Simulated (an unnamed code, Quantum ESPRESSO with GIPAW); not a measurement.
# From 17O NMR to local structure in Al4B8Li6O21

The model is an aluminoborate glass of 39 atoms, Al4B8Li6O21, relaxed by DFT. Its 17O parameters were calculated by GIPAW (PBE, shifts against liquid water), field gradients by PAW.

Simulated spectrum: 17O fast MAS, 23.5 T (135.7 MHz), central transition to second order, lines broadened by 4 ppm; rigid lattice, with dipolar and J couplings and satellite transitions left out.

δ (ppm), intensity and a bar:
```
    133.1       0.00 
    129.0       0.00 
    124.9       0.00 
    120.8       0.00 
    116.7       0.01 
    112.6       0.10 ###
    109.5       0.17 #####
    108.4       0.16 #####
    104.3       0.07 ##
    100.2       0.04 #
     96.1       0.09 ###
     92.0       0.15 #####
     87.9       0.20 ######
     83.8       0.26 ########
     79.6       0.37 ###########
     75.5       0.45 #############
     72.1       0.53 ################
     71.4       0.52 ################
     67.3       0.37 ###########
     63.2       0.48 ##############
     59.1       0.76 #######################
     55.0       1.00 ##############################
     50.9       0.79 ########################
     46.7       0.52 ################
     42.6       0.32 ##########
     38.5       0.22 #######
     34.4       0.08 ##
     30.3       0.03 #
     26.2       0.01 
     22.1       0.01 
     17.9       0.15 ####
     15.9       0.19 ######
     13.8       0.16 #####
      9.7       0.03 #
      5.6       0.00 
      1.5       0.00 
     -2.6       0.00 
     -6.7       0.00 
    -10.5       0.00
```

Well-separated maxima, weaker and overlapping ones left out (ppm: height): 109.5: 0.17, 72.1: 0.53, 55.0: 1.00, 15.9: 0.19.

| line | δ_iso (ppm) | span on the shift scale (ppm) | \|C_Q\| (MHz) | η_Q |
| --- | --- | --- | --- | --- |
| 1 | 113.7 | 225.8 | 3.82 | 0.33 |
| 2 | 101.7 | 58.9 | 6.86 | 0.39 |
| 3 | 100.1 | 175.7 | 6.35 | 0.77 |
| 4 | 96.5 | 137.9 | 6.29 | 0.50 |
| 5 | 88.9 | 113.6 | 6.81 | 0.68 |
| 6 | 83.6 | 133.2 | 5.18 | 0.36 |
| 7 | 82.2 | 122.3 | 4.76 | 0.99 |
| 8 | 77.7 | 152.4 | 3.97 | 0.57 |
| 9 | 71.1 | 100.7 | 6.26 | 0.84 |
| 10 | 67.5 | 136.1 | 4.86 | 0.85 |
| 11 | 67.0 | 23.8 | 3.94 | 0.91 |
| 12 | 66.0 | 124.9 | 5.20 | 0.98 |
| 13 | 65.4 | 120.0 | 5.27 | 0.68 |
| 14 | 65.3 | 135.2 | 5.68 | 0.55 |
| 15 | 62.8 | 90.6 | 3.71 | 0.98 |
| 16 | 61.3 | 114.7 | 5.26 | 0.78 |
| 17 | 58.5 | 19.3 | 3.12 | 0.87 |
| 18 | 56.8 | 104.8 | 5.05 | 0.41 |
| 19 | 53.5 | 35.1 | 3.90 | 0.55 |
| 20 | 46.5 | 79.2 | 4.20 | 0.96 |
| 21 | 19.4 | 35.0 | 3.44 | 0.24 |

**Question.** What surrounds the O atoms behind each line?

In the model: non-bridging B-O: lines 1, 8; bridging B-O-B: lines 2, 3, 4, 5, 9; bridging Al-O-B: lines 6, 7, 10, 12, 13, 14, 15, 16, 17, 18, 19, 20; O on 3 (AlAlB): line 11; O on 3 (AlAlAl): line 21. Some classes lie closer than the error of the calculation, or overlap, so these parameters alone don't settle every line.

| atom | surroundings | further | mean bond (Å) | bridge angle (°) | δ_iso (ppm) |
| --- | --- | --- | --- | --- | --- |
| O21 | non-bridging B-O | near 2 Li | 1.321 | - | 113.7 |
| O22 | bridging B-O-B | - | 1.372 | 150 | 101.7 |
| O23 | bridging B-O-B | - | 1.377 | 140 | 100.1 |
| O38 | bridging B-O-B | - | 1.406 | 132 | 96.5 |
| O35 | bridging B-O-B | near 1 Li | 1.424 | 137 | 88.9 |
| O24 | bridging Al-O-B | near 1 Li | 1.588 | 140 | 83.6 |
| O30 | bridging Al-O-B | - | 1.541 | 152 | 82.2 |
| O25 | non-bridging B-O | near 3 Li | 1.357 | - | 77.7 |
| O36 | bridging B-O-B | near 2 Li | 1.445 | 126 | 71.1 |
| O31 | bridging Al-O-B | near 1 Li | 1.632 | 142 | 67.5 |
| O37 | O on 3 (AlAlB) | - | 1.755 | - | 67.0 |
| O34 | bridging Al-O-B | near 1 Li | 1.593 | 128 | 66.0 |
| O28 | bridging Al-O-B | near 1 Li | 1.573 | 121 | 65.4 |
| O20 | bridging Al-O-B | near 1 Li | 1.580 | 118 | 65.3 |
| O32 | bridging Al-O-B | near 2 Li | 1.588 | 118 | 62.8 |
| O19 | bridging Al-O-B | near 1 Li | 1.576 | 119 | 61.3 |
| O39 | bridging Al-O-B | near 2 Li | 1.660 | 95 | 58.5 |
| O33 | bridging Al-O-B | near 1 Li | 1.558 | 159 | 56.8 |
| O26 | bridging Al-O-B | near 2 Li | 1.637 | 119 | 53.5 |
| O27 | bridging Al-O-B | near 2 Li | 1.605 | 120 | 46.5 |
| O29 | O on 3 (AlAlAl) | - | 1.801 | - | 19.4 |

Non-bridging oxygens have smaller couplings than bridging ones (mean P_Q 4.0 against 5.7 MHz), as their bonds to the modifiers are more ionic. The shares of structural units belong to this one small cell, cooled at 100 K/ps, and are not those of a real glass. In tests on four oxide crystals this set-up gave field gradients 4 to 9 % above those of a second PAW code at oxygen, and 6 % below at Al in corundum. The k mesh (2×2×2, shifted) is coarse and was not converged for this cell. The reference line of 17O has a scatter of 5.0 ppm.

Wall times in the study that this comes from, which may hold more runs than are used here (PBE, Li6Al4B8O21, 39 atoms, k-mesh 2×2×2), on shared hosts:

| program | run | cutoff | hardware | wall time |
| --- | --- | --- | --- | --- |
| unnamed code | SCF and fields at the nuclei | 420 eV | 4 threads of Arm Neoverse V1 | 17 s |

Each time is that of one step. Some steps read the files of earlier runs, which need not all be listed here.

[Logs are printed without paths, hosts, clocks, repeated set-up lines and the standing remarks that a program may print on its own settings, such as how far it seeks lower states.]

[Hosts, paths, dates, database ids (printed as entryN), source tags and the programs' standing remarks are cut or masked in the printed files.]

[Where a shifted k mesh is named, it is that of the shielding runs; field gradients and relaxations by the unnamed code can have run on the unshifted mesh.]

[This study's Quantum ESPRESSO runs used a patched development version (8.0dev).]
